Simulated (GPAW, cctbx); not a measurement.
# GaP: deformation density and structure factors from DFT

Aim: compute the bonding part of the density of GaP, find which reflections carry it, and see how it biases an ordinary refinement.

The structure was built from the zinc-blende structure type, with a starting volume within about 10 % of a database entry's, and then relaxed; it need not be the stable form. All numbers below are calculated.

## 1. Relax the structure

The density hangs on the geometry, so cell and atoms are relaxed first, with the symmetry held. The cutoff is set higher than for the density because stress converges slowly with plane waves.

Settings: GPAW 26.7.0, PBE, 570 eV, 5×5×5 k-points, Fermi–Dirac width 0.05 eV, BFGS to 0.03 eV/Å.

```text
cell
1.0
     0.000000000    2.629968104    2.629968104
     2.629968104    0.000000000    2.629968104
     2.629968104    2.629968104    0.000000000
Ga P
1 1
Direct
0.000000000 0.000000000 0.000000000
0.750000000 0.750000000 0.750000000
```

```console
$ OMP_NUM_THREADS=1 mpirun -n 4 gpaw python run.py > gpaw.log
```

```text
BFGS:    0       -8.717337        2.059491
BFGS:    1       -8.870052        1.407377
BFGS:    2       -9.020113        0.210602
BFGS:    3       -9.024153        0.028100
cell  3.9180 3.9180 3.9180  60.00 60.00 60.00
volume 42.530 A^3, largest force 0.000 eV/A, largest stress 0.21 GPa
```

The cell moved far, while the k-mesh and basis were chosen for the start, so the final shape may be somewhat biased.

After 3 steps the volume has changed by +16.9 % and the energy by -0.307 eV; the largest stress left is 0.21 GPa. It took 5.9 s on 4 cores of Arm Neoverse V2 (shared host), peak memory 0.62 GiB.

Relaxed structure: F-43m (no. 216), a = 5.5409 Å, b = 5.5409 Å, c = 5.5409 Å, α = 90.00°, β = 90.00°, γ = 90.00°.

| atom | mult. | x | y | z |
| --- | --- | --- | --- | --- |
| Ga1 | 4 | 0 | 0 | 0 |
| P1 | 4 | 1/4 | 3/4 | 3/4 |

## 2. Density and charge transfer

X-rays see the whole electron density, so the PAW density is rebuilt with its core regions. Subtracting spherical free atoms from the same code cancels the cores and leaves the deformation density Δρ, the part due to bonding.

Settings: PBE, 450 eV, 6×6×6 k-points, Fermi–Dirac width 0.05 eV; primitive cell of 2 atoms.

```console
$ OMP_NUM_THREADS=1 mpirun -n 4 gpaw python run.py > gpaw.log
```

```text
|iter:   1|       0s |   -9.228785 | -0.31 |       |
|iter:   2|       0s |   -9.195106 | -2.26 | -0.83 |
|iter:   3|       0s |   -9.050923 | -1.77 | -0.87 |
...
|iter:   6|       0s |   -9.052050c| -5.55 | -2.78 |
|iter:   7|       0s |   -9.052051c| -6.97 | -3.87 |
|iter:   8|       0s |   -9.052051c| -7.85c| -4.52c|
```

```text
grid (40, 40, 40)  electrons 46.000  moved by bonding 0.496 e
deformation density beyond 0.5 A of the nuclei: max 0.152, min -0.079 e/A^3
atom        x       y       z   Voronoi charge  moment
Ga1    0.0000  0.0000  0.0000      0.192       0.00
P 2    0.2500  0.2500  0.2500     -0.192       0.00
mean inner potential of superposed free atoms 14.189 V
total magnetic moment 0.000 muB
```

Deformation density in a plane through the shortest contact of the Ga atom at the origin, in 0.01 e/Å³ (clipped at ±99); x from -1.6 to 4.0 Å, y from 2.4 down to -2.4 Å:

```text
 12   .   .   .  -6  -3  -2  -1  -1  -1  -1  -1  -1  -2  -2  -2
 10  -1   .   .  -4  -2  -1  -1  -1  -1  -1  -1  -1  -1  -2  -2
  4   0   5  11   8   3   0  -1  -1  -2  -1  -1  -1  -1  -1  -2
  1   4  10  15  10   3   0  -1  -1  -2  -2   0   1   1  -1  -1
  0   2   4   4  -1  -3  -2   1   3  -1  -5  -2   2   2   0  -1
 -2  -2  -3  -6   .  -3  -5   5  10   3  -6   .  -3  -1  -1  -1
 -2  -4  -5  -2   .   .  -6   8  15   8   .   .  -7  -5  -2  -2
 -2  -3  -4  -6   .  -2  -4   6  10   4  -3   .   1   0  -1  -1
 -1  -1  -2  -3  -5  -5  -3   1   3   2   4  11  13   7   2  -1
 -1  -1  -1  -1  -2  -3  -3  -1   0   1   6  11  11   5   0  -1
 -1  -1  -1  -1  -2  -2  -2  -2  -1   0   1   1  -3  -5  -5  -1
 -1  -1  -1  -1  -1  -2  -2  -2  -2  -2  -4  -5   .   .  -4   0
 -1  -1  -1  -1  -1  -2  -2  -2  -2  -3  -4  -5   .   .   .   0
```

Atoms in or within 0.15 Å of the plane: Ga (3.2, -2.3), Ga (0.0, 0.0), P (2.4, 0.0), P (-0.8, 2.3) Å. Dots mark points within about 0.45 Å of a nucleus; large values next to them are atomic features.

P gains most (-0.19 e) and Ga loses most (+0.19 e), as electronegativity suggests. Such charges fall far short of formal ones, since overlapping free atoms already put density on their neighbours. Along the shortest contact from the Ga atom at the map's origin, Ga–P at 2.40 Å, Δρ is +0.13 e/Å³ at the midpoint and highest, +0.15, 1.43 Å from Ga (points within 0.5 Å of a nucleus left out): a bond charge, the mark of covalency, pulled towards P. Point values carry grid noise of about 0.01 e/Å³. The run needed 8 iterations, 3 s.

## 3. From the density to structure factors

The Fourier components of Δρ, added to those of the free atoms, give the static X-ray structure factors; the Mott–Bethe relation turns them into the Fourier components V of the potential that fast electrons feel.

```text
static structure factors of the conventional cell: F in electrons, V (Mott-Bethe) in volts
   h  k  l      d  |F| table  |F| free   |F| DFT   change   |V| free  |V| DFT  change %
   1  1  1  3.1990   115.577   115.683   116.136    0.453     6.266    6.099     -2.7
   0  2  0  2.7705    59.333    59.237    58.768   -0.470     0.985    1.082      9.9
   0  2  2  1.9590   129.036   128.719   128.350   -0.369     5.716    5.754      0.7
   1  3  1  1.6706    92.709    92.312    91.860   -0.452     3.466    3.503      1.1
   2  2  2  1.5995    50.528    50.094    50.357    0.263     0.959    0.943     -1.6
   0  4  0  1.3852   109.638   109.251   109.072   -0.179     3.865    3.874      0.2
   1  3  3  1.2712    79.907    79.619    79.986    0.367     2.545    2.530     -0.6
   0  4  2  1.2390    42.567    42.355    42.533    0.178     0.895    0.888     -0.8
   2  4  2  1.1310    96.740    96.460    96.655    0.195     3.017    3.011     -0.2
   3  3  3  1.0663    70.688    70.494    70.512    0.018     2.066    2.065     -0.0
   1  5  1  1.0663    70.688    70.494    70.633    0.138     2.066    2.061     -0.2
   0  4  4  0.9795    86.894    86.682    86.864    0.183     2.516    2.511     -0.2
   1  5  3  0.9366    63.550    63.407    63.495    0.088     1.759    1.757     -0.1
   2  4  4  0.9235    32.167    32.104    32.130    0.026     0.733    0.732     -0.1
```

The largest X-ray change is -0.47 e on 020, 0.8 % of |F|. For electrons V goes as (Z − F)/g², so a change of F counts against Z − F, which is small at low angle and wherever the atoms' terms cancel: |V| of 020 moves by +9.9 % (0.98 to 1.08 V) against -0.8 % in |F|. The last three rows still change by up to 0.18 e, so the effect has not died out in this range. The tabulated Hartree–Fock atoms differ from the free DFT atoms by up to 0.43 e, so the choice of reference atom matters too.

## 4. The functional ladder

The same geometry is run with other functionals, to see whether the bonding signal is larger than the spread between approximations. Free atoms are LDA for LDA and PBE otherwise, meta-GGAs and hybrids keep PBE cores; hybrids take a coarser mesh, so PBE is repeated on it.

```csv
run,ΔF 020 (e),ΔF 111 (e),ΔF 131 (e),q(P) (e),moved (e),time
PBE,-0.470,+0.453,-0.452,-0.192,0.496,3 s
LDA,-0.425,+0.429,-0.447,-0.172,0.472,2.8 s
RPBE,-0.484,+0.462,-0.447,-0.207,0.521,3.1 s
r2SCAN,-0.454,+0.449,-0.496,-0.199,0.527,4.3 s
HSE06 4×4×4,-0.518,+0.467,-0.525,-0.212,0.550,59 s
PBE 4×4×4,-0.499,+0.484,-0.464,-0.202,0.515,2.9 s
PBE 300 eV,-0.469,+0.452,-0.452,-0.192,0.494,2.7 s
PBE 650 eV,-0.470,+0.452,-0.452,-0.192,0.497,3.7 s
PBE 3×3×3,-0.556,+0.548,-0.487,-0.221,0.553,2.8 s
PBE width 1.2 (unsound),-0.373,+0.319,-0.363,-0.149,0.394,3.4 s
```

At the base's settings ΔF(020) spans -0.484 to -0.425 e, a spread of 13 % of the PBE value; over the three listed reflections the spread is at most 13 %, so sign and size hold across the functionals. Like for like on the coarse mesh, ΔF(020) goes from -0.499 e (PBE) to -0.518 e (HSE06), at 20 times the time; the mesh alone moves PBE by -0.029 e. The run marked unsound (smearing far too wide) misses ΔF(020) by 0.097 e. The hybrid runs use crystal symmetry and a single coarse mesh, with no separate check of either. Times are from shared hosts.

## 5. Refining ordinary atoms against data with bonding

Routine crystallography fits spherical atoms. To see the bias, intensities are simulated from tabulated atoms plus the DFT change ΔF, so that bonding alone can misfit (2732 reflections of the full sphere, merged to the counts below, to 0.4 Å, 1.5 % proportional noise plus counting noise, assumed isotropic U as listed, Δρ smeared by the mean U) and refined with cctbx over different ranges.

```
                    range  data      R1  GooF  U Ga1 (true 0.006)  U P1 (true 0.0076)  largest shift (Å)  Δρ max, min (e/Å³)
                 all data   173  0.0028  0.88              0.0060              0.0076             0.0000         0.11, -0.09
 low resolution, d > 0.84    27  0.0033  1.16              0.0059              0.0075             0.0000         0.08, -0.06
     high order, d < 0.75   137  0.0027  0.84              0.0060              0.0076             0.0000         0.04, -0.06
occupancies free, d > 0.7    42  0.0028  1.06              0.0060              0.0075             0.0000         0.08, -0.05
```

With all data GooF is 0.88, so at this noise the bonding hardly shows; the top residual peak, near noise level, lies 1.06 Å from P and 1.33 Å from Ga, between them. No U is off by more than 3 s.u. at low resolution. Symmetry fixes every coordinate, so the shifts are zero by construction. With Ga1 held at 1 and the scale free, the other occupancies refine to P1 0.997(0.003), within three s.u. of full.

## 6. Answer

Bonding moves 0.50 e in the primitive cell of GaP and changes the structure factors of the conventional cell in the table above by at most 0.47 e (020, 0.8 %). The shortest bond, Ga–P, has Δρ = +0.13 e/Å³ at its midpoint, a covalent bond charge. At the base's settings ΔF(020) spans -0.484 to -0.425 e, a spread of 13 % of the PBE value; over the three listed reflections the spread is at most 13 %, so sign and size hold across the functionals. With all data GooF is 0.88, so at this noise the bonding hardly shows. Limits: static density, frozen cores, no spin–orbit coupling.

[Outputs are excerpts: Python notices, other lines and further rows are left out; steps that failed or that the build refused (PBEsol, TPSS) are not shown.]

[Logs are printed without paths, hosts, clocks, repeated set-up lines and the standing remarks that a program may print on its own settings, such as how far it seeks lower states.]
